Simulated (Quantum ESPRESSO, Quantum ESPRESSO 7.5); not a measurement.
**germanene, 1 layer, stepped through the field along the normal**

Wanted: a table for germanene, 1 layer against the field along the normal, and what can be fitted to it.

Calculated with Quantum ESPRESSO 7.5; plane-wave DFT, PBE, GBRV ultrasoft pseudopotentials (geometry by pw.x at PBE-D3(BJ), GBRV ultrasoft).

## (1) Set-up

The cell holds 2 atoms: 2 Ge. Cell: a = 4.060 Å, b = 4.060 Å, c = 17.690 Å, α = 90.0°, β = 90.0°, γ = 120.0°. It derives from Ge. Vacuum lies along c.

Set-up: Cell and atoms are relaxed without a field with a D3(BJ) correction and then held. Sawtooth field with dipole correction, 17 Å of vacuum in the starting cell, Fermi-Dirac smearing of 0.002 Ry; bands along a path at each field.

Members -0.05, 0.1, -0.1, 0.2, -0.2, 0.3 and -0.3 took the same steps and show in the table alone.

## (2) Relaxing cell and ions of the reference

What the set-up leaves free in this member is relaxed.

ref.relax.in

```
&control
  prefix = 'ref.relax'
  outdir = './out'
  pseudo_dir = './pseudo'
  nstep = 80
  forc_conv_thr = 0.0004
  calculation = 'vc-relax'
  etot_conv_thr = 1e-06
/
&system
  ibrav = 0
  nat = 2
  ntyp = 1
  ecutwfc = 50
  ecutrho = 250
  vdw_corr = 'grimme-d3'
  dftd3_version = 4
  occupations = 'smearing'
  smearing = 'fd'
  degauss = 0.004
/
&electrons
  conv_thr = 1e-09
  mixing_beta = 0.4
  electron_maxstep = 120
  mixing_mode = 'plain'
/
&ions
/
&cell
  cell_dofree = '2Dxy'
  press_conv_thr = 0.3
/
ATOMIC_SPECIES
  Ge  72.6300  ge_pbe_v1.4.uspp.F.UPF
CELL_PARAMETERS angstrom
  4.06000000000000 0.00000000000000 0.00000000000000
  -2.03000000000000 3.51606313936482 0.00000000000000
  0.00000000000000 0.00000000000000 17.69000000000000
ATOMIC_POSITIONS crystal
  Ge  0.666666666700 0.333333333300 0.480497456190
  Ge  0.333333333300 0.666666666700 0.519502543810
K_POINTS automatic
  12 12 1 0 0 0
```

On the command line:

```console
$ OMP_NUM_THREADS=1 mpirun -n 4 pw.x -nk 4 -in ref.relax.in > ref.relax.out
```

The log of the run:

```text
Program PWSCF v.7.5 starts
[citation notice left out]

     Parallel version (MPI & OpenMP), running on       4 processor cores
     Number of MPI processes:                 4
     Threads/MPI process:                     1

     MPI processes distributed on     1 nodes
[...]
Current dimensions of program PWSCF are:
     Max number of different atomic species (ntypx) = 10
     Max number of k-points (npk) =  40000
     Max angular momentum in pseudopotentials (lmaxx) =  4
     Message from routine setup:
     using ibrav=0 with symmetry is DISCOURAGED, use correct ibrav instead

     K-points division:     npool     =       4
     Subspace diagonalization in iterative solution of the eigenvalue problem:
     a serial algorithm will be used

     G-vector sticks info
     --------------------
     sticks:   dense  smooth     PW     G-vecs:    dense   smooth      PW
     Sum        1027     817    241               113779    81307   12801

     Using Slab Decomposition

     bravais-lattice index     =            0
     lattice parameter (alat)  =       7.6723  a.u.
     unit-cell volume          =    1704.1473 (a.u.)^3
     number of atoms/cell      =            2
     number of atomic types    =            1
     number of electrons       =        28.00
     number of Kohn-Sham states=           18
     kinetic-energy cutoff     =      50.0000  Ry
     charge density cutoff     =     250.0000  Ry
     scf convergence threshold =      1.0E-09
     mixing beta               =       0.4000
     number of iterations used =            8  plain     mixing
     energy convergence thresh.=      1.0E-06
     force convergence thresh. =      4.0E-04
     press convergence thresh. =      3.0E-01
     Exchange-correlation=  SLA  PW   PBX  PBC
                           (   1   4   3   4   0   0   0)
     nstep                     =           80

     celldm(1)=   7.672288  celldm(2)=   0.000000  celldm(3)=   0.000000
     celldm(4)=   0.000000  celldm(5)=   0.000000  celldm(6)=   0.000000

     crystal axes: (cart. coord. in units of alat)
               a(1) = (   1.000000   0.000000   0.000000 )
               a(2) = (  -0.500000   0.866025   0.000000 )
               a(3) = (   0.000000   0.000000   4.357143 )

     reciprocal axes: (cart. coord. in units 2 pi/alat)
               b(1) = (  1.000000  0.577350 -0.000000 )
               b(2) = (  0.000000  1.154701  0.000000 )
               b(3) = (  0.000000 -0.000000  0.229508 )

     PseudoPot. # 1 for Ge read from file:
     ./pseudo/ge_pbe_v1.4.uspp.F.UPF
     Pseudo is Ultrasoft + core correction, Zval = 14.0
     Generated by new atomic code, or converted to UPF format
     Using radial grid of  873 points,  6 beta functions with:
                l(1) =   0
                l(2) =   0
                l(3) =   1
                l(4) =   1
                l(5) =   2
                l(6) =   2
     Q(r) pseudized with  8 coefficients,  rinner =    1.400   1.400   1.400
                                                       1.400   1.400

     atomic species   valence    mass     pseudopotential
     Ge               14.00    72.63000     Ge( 1.00)

     12 Sym. Ops., with inversion, found

   Cartesian axes

     site n.     atom                  positions (alat units)
         1        Ge     tau(   1) = (   0.5000000   0.2886751   2.0935961  )
         2        Ge     tau(   2) = (  -0.0000000   0.5773503   2.2635468  )

     --------------------------------------------
     DFT-D3 Dispersion Correction (3-body terms):
     --------------------------------------------
       Reference C6 values for interpolation:

         atom   Coordination number   C6
         Ge         0.000           727.09
         Ge         0.943           633.70
         Ge         1.945           573.31
         Ge         2.919           459.90
         Ge         3.897           360.58

       Values used:

         atom   Coordination number  R0_AB[au]  C6      C8
         Ge         2.934            3.649    459.41  42313.10
         Ge         2.934            3.649    459.41  42313.10

         Molecular C6 ( Ry / a.u.^6 ) =      1837.65

     number of k points=    19  Fermi-Dirac smearing, width (Ry)=  0.0040
                       cart. coord. in units 2pi/alat
        k(    1) = (   0.0000000   0.0000000   0.0000000), wk =   0.0138889
        k(    2) = (   0.0000000   0.0962250   0.0000000), wk =   0.0833333
        k(    3) = (   0.0000000   0.1924501   0.0000000), wk =   0.0833333
        k(    4) = (   0.0000000   0.2886751   0.0000000), wk =   0.0833333
        k(    5) = (   0.0000000   0.3849002   0.0000000), wk =   0.0833333
        k(    6) = (   0.0000000   0.4811252   0.0000000), wk =   0.0833333
        k(    7) = (   0.0000000  -0.5773503   0.0000000), wk =   0.0416667
        k(    8) = (   0.0833333   0.1443376   0.0000000), wk =   0.0833333
        k(    9) = (   0.0833333   0.2405626   0.0000000), wk =   0.1666667
        k(   10) = (   0.0833333   0.3367877   0.0000000), wk =   0.1666667
[...]
k(   19) = (   0.3333333   0.5773503   0.0000000), wk =   0.0277778

     Dense  grid:   113779 G-vectors     FFT dimensions: (  40,  40, 180)

     Smooth grid:    81307 G-vectors     FFT dimensions: (  36,  36, 160)

     Estimated max dynamical RAM per process >     179.62 MB

     Estimated total dynamical RAM >     635.15 MB

     Initial potential from superposition of free atoms

     starting charge      27.9983, renormalised to      28.0000

     negative rho (up, down):  2.239E-04 0.000E+00
     Starting wfcs are   18 randomized atomic wfcs

     total cpu time spent up to now is        3.4 secs

     per-process dynamical memory:    85.3 Mb

     Self-consistent Calculation

     iteration #  1     ecut=    50.00 Ry     beta= 0.40
     Davidson diagonalization with overlap
     ethr =  1.00E-02,  avg # of iterations =  3.9

     Threshold (ethr) on eigenvalues was too large:
     Diagonalizing with lowered threshold

     Davidson diagonalization with overlap
     ethr =  1.21E-04,  avg # of iterations =  3.6

     negative rho (up, down):  2.934E-04 0.000E+00

     total cpu time spent up to now is        7.0 secs

     total energy              =    -427.25448446 Ry
     estimated scf accuracy    <       0.03747319 Ry

     iteration #  2     ecut=    50.00 Ry     beta= 0.40
[...]
negative rho (up, down):  3.640E-04 0.000E+00

[...]
total energy              =    -427.25279310 Ry
     estimated scf accuracy    <       0.00917574 Ry

[...]
Self-consistent Calculation

     iteration #  1     ecut=    50.00 Ry     beta= 0.40
     Davidson diagonalization with overlap
     ethr =  1.00E-06,  avg # of iterations =  3.0

     Threshold (ethr) on eigenvalues was too large:
     Diagonalizing with lowered threshold

     Davidson diagonalization with overlap
     ethr =  1.96E-09,  avg # of iterations =  4.0

     negative rho (up, down):  4.191E-04 0.000E+00

     total cpu time spent up to now is       40.7 secs

     total energy              =    -427.25384041 Ry
     estimated scf accuracy    <       0.00000012 Ry

[...]
iteration #  4     ecut=    50.00 Ry     beta= 0.40
[...]
negative rho (up, down):  4.200E-04 0.000E+00

[...]
End of self-consistent calculation

[...]
the Fermi energy is    -2.1945 ev

!    total energy              =    -427.25384043 Ry
     estimated scf accuracy    <          5.0E-11 Ry
     smearing contrib. (-TS)   =      -0.00015589 Ry
     internal energy E=F+TS    =    -427.25368453 Ry

     The total energy is F=E-TS. E is the sum of the following terms:
     one-electron contribution =   -1115.62335409 Ry
     hartree contribution      =     573.14527139 Ry
     xc contribution           =    -116.44470863 Ry
     ewald contribution        =     231.69152934 Ry
     DFT-D3 Dispersion         =      -0.02242255 Ry

     convergence has been achieved in   4 iterations

     negative rho (up, down):  4.200E-04 0.000E+00

     Forces acting on atoms (cartesian axes, Ry/au):

     atom    1 type  1   force =     0.00000000    0.00000000    0.00153185
     atom    2 type  1   force =     0.00000000    0.00000000   -0.00153185

     Total force =     0.002166     Total SCF correction =     0.000024

     Computing stress (Cartesian axis) and pressure

     negative rho (up, down):  4.200E-04 0.000E+00
          total   stress  (Ry/bohr**3)                   (kbar)     P=       -2.38
  -0.00002304   0.00000000   0.00000000           -3.39        0.00        0.00
   0.00000000  -0.00002304   0.00000000            0.00       -3.39        0.00
   0.00000000   0.00000000  -0.00000249            0.00        0.00       -0.37

     Energy error            =      7.0E-05 Ry
     Gradient error          =      1.5E-03 Ry/Bohr
     Cell gradient error     =      3.4E+00 kbar

     number of scf cycles    =   3
     number of bfgs steps    =   2

     enthalpy           old  =    -427.2537699374 Ry
     enthalpy           new  =    -427.2538404258 Ry

     CASE: enthalpy          _new < enthalpy          _old

     new trust radius        =       0.0092392898 bohr
     new conv_thr            =            3.8E-11 Ry

     new unit-cell volume =   1695.48992 a.u.^3 (   251.24568 Ang^3 )
     density =      0.96006 g/cm^3

CELL_PARAMETERS (angstrom)
   4.049674089  -0.000000000   0.000000000
  -2.024837044   3.507120638   0.000000000
   0.000000000   0.000000000  17.690000000

ATOMIC_POSITIONS (crystal)
Ge               0.6666666667        0.3333333333        0.4807516210
Ge               0.3333333333        0.6666666667        0.5192483790

[...]
NEW-OLD atomic charge density approx. for the potential
     New effective cutoffs (rho, wfc):  251.23   50.25

     negative rho (up, down):  4.175E-04 0.000E+00

     total cpu time spent up to now is       48.5 secs

     per-process dynamical memory:    92.3 Mb

[...]
!    total energy              =    -427.25392971 Ry
[...]
Total force =     0.001187     Total SCF correction =     0.000004
[...]
number of bfgs steps    =   3
[...]
new trust radius        =       0.0138589347 bohr
[...]
!    total energy              =    -427.25403256 Ry
[...]
Total force =     0.000125     Total SCF correction =     0.000029
[...]
number of bfgs steps    =   4
[...]
new trust radius        =       0.0207884020 bohr
[...]
!    total energy              =    -427.25412491 Ry
[...]
Total force =     0.001858     Total SCF correction =     0.000000
[...]
number of bfgs steps    =   5
[...]
new trust radius        =       0.0175800917 bohr
[...]
!    total energy              =    -427.25415505 Ry
[...]
Total force =     0.002835     Total SCF correction =     0.000021
[...]
number of bfgs steps    =   6
[...]
new trust radius        =       0.0039096374 bohr
[...]
!    total energy              =    -427.25416385 Ry
[...]
Total force =     0.002641     Total SCF correction =     0.000016
[...]
number of bfgs steps    =   7
[...]
new trust radius        =       0.0043006011 bohr
[...]
!    total energy              =    -427.25417830 Ry
[...]
Total force =     0.001853     Total SCF correction =     0.000018
[...]
number of bfgs steps    =   8
[...]
new trust radius        =       0.0064509017 bohr
[...]
!    total energy              =    -427.25418903 Ry
[...]
Total force =     0.000531     Total SCF correction =     0.000017
[...]
number of bfgs steps    =   9
[...]
new trust radius        =       0.0023643095 bohr
[...]
!    total energy              =    -427.25418995 Ry
[...]
Total force =     0.000042     Total SCF correction =     0.000002
[...]
Self-consistent Calculation

     iteration #  1     ecut=    50.00 Ry     beta= 0.40
     Davidson diagonalization with overlap
     ethr =  1.00E-06,  avg # of iterations = 14.1

     negative rho (up, down):  2.986E-04 0.000E+00

     total cpu time spent up to now is      173.3 secs

     total energy              =    -427.25478301 Ry
     estimated scf accuracy    <       0.04026581 Ry

[...]
iteration # 10     ecut=    50.00 Ry     beta= 0.40
[...]
negative rho (up, down):  4.276E-04 0.000E+00

[...]
End of self-consistent calculation

          k = 0.0000 0.0000 0.0000 ( 10053 PWs)   bands (ev):

   -26.6572 -26.6572 -26.6007 -26.6007 -26.5831 -26.5147 -26.4149 -26.4149
   -26.3855 -26.3855 -13.4763  -5.6856  -2.5915  -2.5915  -1.5420   0.1414
     1.7624   1.7624

          k = 0.0000 0.0972 0.0000 ( 10023 PWs)   bands (ev):

   -26.6606 -26.6605 -26.6020 -26.5961 -26.5792 -26.5114 -26.4235 -26.4232
   -26.3795 -26.3773 -13.3994  -5.7346  -3.4602  -2.7527  -0.6815   0.1792
     1.6631   2.0555

          k = 0.0000 0.1945 0.0000 ( 10015 PWs)   bands (ev):

   -26.6674 -26.6671 -26.6076 -26.5859 -26.5704 -26.5020 -26.4381 -26.4376
   -26.3711 -26.3634 -13.1705  -6.1154  -4.2445  -3.1227  -0.1000   0.2513
     1.9242   2.3353

          k = 0.0000 0.2917 0.0000 (  9987 PWs)   bands (ev):

   -26.6741 -26.6716 -26.6165 -26.5751 -26.5638 -26.4884 -26.4517 -26.4487
   -26.3666 -26.3505 -12.7962  -7.0590  -4.2925  -3.5263  -0.3447   0.2452
     2.2549   2.9343

          k = 0.0000 0.3889 0.0000 (  9989 PWs)   bands (ev):

   -26.6789 -26.6720 -26.6272 -26.5668 -26.5623 -26.4766 -26.4618 -26.4504
   -26.3669 -26.3404 -12.2956  -8.1528  -3.9667  -3.8593  -0.7768  -0.0183
     2.4547   3.3492

          k = 0.0000 0.4861 0.0000 (  9940 PWs)   bands (ev):

   -26.6816 -26.6686 -26.6377 -26.5638 -26.5622 -26.4729 -26.4676 -26.4420
   -26.3703 -26.3339 -11.7363  -9.1060  -4.0732  -3.5466  -1.2224  -0.3490
     2.9099   4.0084

[...]
k =
[key lines of the parts left out:]
total energy              =    -427.25415747 Ry
the Fermi energy is    -2.1532 ev
convergence has been achieved in   6 iterations
```

Elapsed: 3.2 min, on 4 MPI ranks of Intel Xeon Platinum 8259CL at 2.50GHz (Skylake/Cascade Lake), shared host; peak memory 0.83 GiB.

Relaxation path:

```csv
step,energy less that of the first step (eV),largest force (eV/Å),volume (Å³)
1,0.0000,0.0679,252.53
2,-0.0010,0.0545,252.19
3,-0.0019,0.0394,251.81
4,-0.0032,0.0216,251.25
5,-0.0046,0.0023,250.40
6,-0.0058,0.0338,249.14
7,-0.0062,0.0515,248.07
8,-0.0063,0.0480,247.83
9,-0.0065,0.0337,247.58
10,-0.0067,0.0097,247.37
11,-0.0067,0.0008,247.34
12,-0.0063,0.0003,247.34
```

```csv
cell as run,before,after,change
a (Å),4.060,4.018,-1.0 %
b (Å),4.060,4.018,-1.0 %
```

The relaxed structure:

```
Ge
1.0
     4.01804    0.00000    0.00000
    -2.00902    3.47972    0.00000
     0.00000    0.00000   17.69000
Ge
2
Direct
  0.66667 0.33333 0.48063
  0.33333 0.66667 0.51937
```

 The last row is no step: it is a fresh SCF in the final cell with a new plane-wave basis, +0 meV from the row before.

This step gave:

| Property | Result |
| --- | --- |
| free energy | -5813.0890 eV |
| energy at zero smearing | -5813.0879 eV |
| Fermi energy | -2.153 eV |

(Continued in part 2 of 4.)

[Logs are printed without paths, hosts, clocks, repeated set-up lines and the standing remarks that a program may print on its own settings, such as how far it seeks lower states.]

[Hosts, paths, dates, database ids (printed as entryN), source tags and the programs' standing remarks are cut or masked in the printed files.]

[Maps of the electrostatic potential energy from the unnamed code leave out the sawtooth potential of an applied field or a dipole correction, so their vacuum need not be flat; planar profiles and work functions include it.]
